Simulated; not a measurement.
# Scatterers in a linear Cu chain, part 6 of 6

Wanted: T(E), conductance and thermopower of the chain with each of a few defects.

DFT RPBE, plane waves, PAW; relaxation of a chain's period (the session's first sound run).

So far, conductance of the junction (G₀): step 5 (transmission, 15 atoms, defect NO placed at the side, bridge site) 0.782; step 8 (transmission, 14 atoms, defect F placed at the side, top site) 0.215; step 11 (the open system, 13 atoms, defect one Cu replaced by Se) 0.548.

### Step 13. The same system on other settings

This step: DFT RPBE, plane waves, PAW; transmission of a junction in a chain; changed: output.transmission.e_range = [-1, 1], output.transmission.de = 0.05, output.transmission.reduced_basis = false.

System of this step: linear Cu chain, NO placed at the side, bridge site. The cell holds 15 atoms: 13 Cu, 1 N and 1 O. Cell: a = 7.500 Å, b = 7.500 Å, c = 30.475 Å, α = 90.0°, β = 90.0°, γ = 90.0°. Regions: held atoms, 7 atoms (7 Cu); free atoms, 8 atoms (6 Cu, 1 N and 1 O). Vacuum lies along a and b. The structure's axis is c.

The atoms of the transmission run (NO placed at the side, bridge site) are kept and the input is varied, to see whether the result depends on it. The ELF is not written this time.

Input file input.yaml:

```yaml
crystal:
  lattice:
    - [7.5, 0.0, 0.0]
    - [0.0, 7.5, 0.0]
    - [0.0, 0.0, 30.475104666]
  atoms:
    - { symbol: Cu, position: [0.5, 0.5, 0.0] }
    - { symbol: Cu, position: [0.5, 0.5, 0.076923077] }
    - { symbol: Cu, position: [0.5, 0.5, 0.153846154] }
    - { symbol: Cu, position: [0.5, 0.5, 0.230769231] }
    - { symbol: Cu, position: [0.5, 0.6346148744, 0.3015248092] }
    - { symbol: Cu, position: [0.5, 0.4947787196, 0.3718522408] }
    - { symbol: Cu, position: [0.5, 0.6281056697, 0.4423336962] }
    - { symbol: Cu, position: [0.5, 0.629435136, 0.5578698696] }
    - { symbol: Cu, position: [0.5, 0.4953661401, 0.6283139744] }
    - { symbol: Cu, position: [0.5, 0.6361648786, 0.6986086497] }
    - { symbol: Cu, position: [0.5, 0.5, 0.769230769] }
    - { symbol: Cu, position: [0.5, 0.5, 0.846153846] }
    - { symbol: Cu, position: [0.5, 0.5, 0.923076923] }
    - { symbol: "N", position: [0.5, 0.7308965011, 0.4999982634] }
    - { symbol: O, position: [0.5, 0.8937058702, 0.4999121868] }
kpoints:
  mp_grid: { grid: [1, 1, 4] }
scf:
  occupations: { method: fermi_dirac, width: 0.05 }
hamiltonian:
  xc: rpbe
output:
  transmission:
    e_range: [-1, 1]
    de: 0.05
    kmesh: [1, 1]
    reduced_basis: false
    leads: [[12, 0]]
  dos: { projected: true, e_range: [-4, 3] }
  write_potential: true
  write_density: true
  volumetric_format: npy
```

Run with:

```console
$ dft run input.yaml --threads 4 --pin off --max-ram 8192MiB --backend cpu --events-out ev --progress --plain --runs-dir out
```

Numbers of over 12 decimals in the logs are rounded to 6 here.

What it wrote:

```text
[...]
Crystal: 15 atoms, lattice volume = 1714.225 Å³
Basis set: ecut = 420 eV, 33613 PW (Γ)
Bands: 155, of which v1, the nominal top of the filled ones, is band 129 counted from 1 (128 counted from 0)
Symmetry: 2 space group operations
[...]
k-points: 3 of 4 (time reversal used)
[...]
SCF iter   1: F=—  HF=-87126.476291 eV  |F-HF|=—  |Δ(HF+E_count)|=         —  Δρ=8.92e-3  dr2=3.88e0  ethr=1.77e-3  ⟨swp⟩=7.3  Hψ=2020  notcnv=0  defer=18
[...]
SCF iter  17: F=-87126.338469 eV  HF=-87126.338469 eV  |F-HF|=5.84e-8  |Δ(HF+E_count)|=   5.99e-8  Δρ=1.72e-6  dr2=5.86e-8  ethr=3.88e-11  ⟨swp⟩=3.0  Hψ=1066  notcnv=0
SCF 1 converged in 17 iterations: F = -87126.338469 eV  dr2 = 5.86e-8
[...]
transmission: 6 of 38 steps passed
transmission: 9 of 38 steps passed
[...]
transmission: 38 of 38 steps passed
[...]
SCF converged after 17 iterations
Free energy (F): -87126.338469 eV
[...]
Internal energy: -87126.226840 eV  (E = F + TS)
E sigma→0 (E₀):  -87126.282654 eV
Entropy (-TS):   -0.111630 eV (-7.442 meV/atom)
Fermi energy:    -2.796504 eV
[...]
--- Band table (eV) ---
  k-point 0: bands = [... 125 lower, -2.9775, -2.9535, -2.9338, -2.8851, -2.8040, -2.5779, -2.0835, -1.5592, ... 22 higher]
  k-point 1: bands = [... 125 lower, -3.0113, -2.9750, -2.9405, -2.9339, -2.6700, -2.5778, -2.1772, -1.4783, ... 22 higher]
  k-point 2: bands = [... 125 lower, -3.0940, -2.9759, -2.9434, -2.9340, -2.5778, -2.5568, -2.2868, -1.4017, ... 22 higher]
--- Transmission ---
  basis      : 497 plane waves across, 38 finite elements along
  points     : 1, standing for a mesh of 1 x 1
[...]
channels       : 1.000000e0 a spin
    conductance    : none, the energies end too early or step too widely for 300 K: set another output.transmission.e_range or a lower de, or, where they end at an eighth of basis.ecutwfc, a higher one
  junction   : crystal 0 to crystal 0, 0.47 to 28.60 Å
    transmission   : 7.856782e-1 a spin
[...]
```

It took 1.8 min on 4 threads of Intel Xeon Platinum 8488C (Sapphire Rapids), shared host; peak memory 3.1 GiB.

This step gave:

```yaml
energy_at_zero_smearing: -87126.2827 eV
transmission_at_the_energy_nearest_the_fermi_level_one_spin: 0.7857
step_of_the_lead_s_hamiltonian: 29.6 meV
```

Table of transmission, one spin by energy, zero at the Fermi level:

energy (eV), transmission, one spin and a bar from the least value:
```
   -1.000      0.301 #######
   -0.950      0.210 ###
   -0.900      0.123 #
   -0.850      0.107 
   -0.800      0.200 ###
   -0.750      0.119 
   -0.700      0.106 
   -0.600      0.133 #
   -0.550      0.242 #####
   -0.500      0.371 #########
   -0.450      0.531 ##############
   -0.400      0.676 ###################
   -0.350      0.831 ########################
   -0.300      0.950 ############################
   -0.250      1.000 ##############################
   -0.200      0.972 #############################
   -0.150      0.962 #############################
   -0.100      0.828 ########################
   -0.050      0.830 ########################
    0.000      0.786 #######################
    0.050      0.735 #####################
    0.100      0.682 ###################
    0.150      0.630 ##################
    0.200      0.580 ################
    0.250      0.532 ##############
    0.300      0.486 #############
    0.350      0.444 ###########
    0.400      0.404 ##########
    0.450      0.367 #########
    0.500      0.334 ########
    0.550      0.303 #######
    0.600      0.275 ######
    0.700      0.226 ####
    0.750      0.206 ###
    0.800      0.188 ###
    0.850      0.171 ##
    0.900      0.157 ##
    0.950      0.144 #
    1.000      0.133 #
```

The open channels of the lead, one spin by energy, zero at the Fermi level:

energy (eV), open channels of the lead, one spin and a bar from the least value:
```
   -1.000       4.00 ##################
   -0.900       4.00 ##################
   -0.800       6.00 ##############################
   -0.700       6.00 ##############################
   -0.600       6.00 ##############################
   -0.500       6.00 ##############################
   -0.450       4.00 ##################
   -0.350       4.00 ##################
   -0.250       4.00 ##################
   -0.150       3.00 ############
   -0.050       1.00 
    0.000       1.00 
    0.050       1.00 
    0.150       1.00 
    0.250       1.00 
    0.350       1.00 
    0.450       1.00 
    0.500       1.00 
    0.600       1.00 
    0.700       1.00 
    0.800       1.00 
    0.900       1.00 
    1.000       1.00
```

It took 1.8 min against 56 s for the run it varies; the program gives no conductance for this window, step and temperature, so that result is lost.

Side by side:

```csv
quantity,this run,the run it varies,difference
"transmission at the energy nearest the Fermi level, one spin",0.78568,0.79053,-0.00485
```

At the Fermi level the transmission is 0.786.

### Step 14. Results

```yaml
conductance_of_the_perfect_wire: 1.07 G₀
conductance_no_placed_at_the_side_bridge_site: 0.782 G₀
thermopower_no_placed_at_the_side_bridge_site: 8.07 μV/K
conductance_f_placed_at_the_side_top_site: 0.215 G₀ (one error term of 63 %, so a rough value at best)
thermopower_f_placed_at_the_side_top_site: 25.2 μV/K (rough, as the conductance is)
conductance_one_cu_replaced_by_se: 0.548 G₀
thermopower_one_cu_replaced_by_se: 10.7 μV/K
```

Summed over the computed window, 15 % of the lead's open channels pass the defect; the conductance at 300 K is 0.782 G₀. With NO placed at the side, bridge site, 76 % of the conductance of that run's own lead (1.03 G₀) is left. With F placed at the side, top site, 14 % of the conductance of that run's own lead (1.56 G₀) is left, but 20 % of the perfect wire's own run (1.07 G₀): the two leads differ, so the share is not well defined. With one Cu replaced by Se, 50 % of the conductance of that run's own lead (1.09 G₀) is left. Transport is coherent and elastic here: the atoms are frozen, so scattering by vibrations plays no part. In 1 junction run the lead taken from the cell conducts 1.56 G₀ against 1.07 G₀ for the perfect chain's own run, a sign of another magnetic state or a shifted level there. With NO placed at the side, bridge site and F placed at the side, top site several atoms of the wire itself moved far in the relaxation, so the changed stretch between the held leads may scatter as well as the defect. Adsorbates are named by the site where they were placed; the distances after each relaxation show where they ended. In 3 runs the program finds the step of the lead's Hamiltonian too large, so longer leads may change the transmission. One term of the program's error estimate for a conductance, of a junction or of the perfect wire, reaches 63 % in this session. The adsorbed F moved by 2.1 Å in the relaxation, so the site named is where it was put. The program marked the mesh across the current as unconverged (a run): one point across may be too few, as where atoms come near their images or a face has no vacuum. Conductances of a perfect chain off the multiples of half a G0 come from band edges within the thermal window; the square box also splits pairs of bands that an isolated chain keeps degenerate, which moves such edges. The lead's cell of one atom keeps the chain straight and evenly spaced; a zigzag or dimerised form may lie lower.

[Logs are printed without paths, hosts, clocks, repeated set-up lines and the standing remarks that a program may print on its own settings, such as how far it seeks lower states.]

[Hosts, paths, dates, database ids (printed as entryN), source tags and the programs' standing remarks are cut or masked in the printed files.]
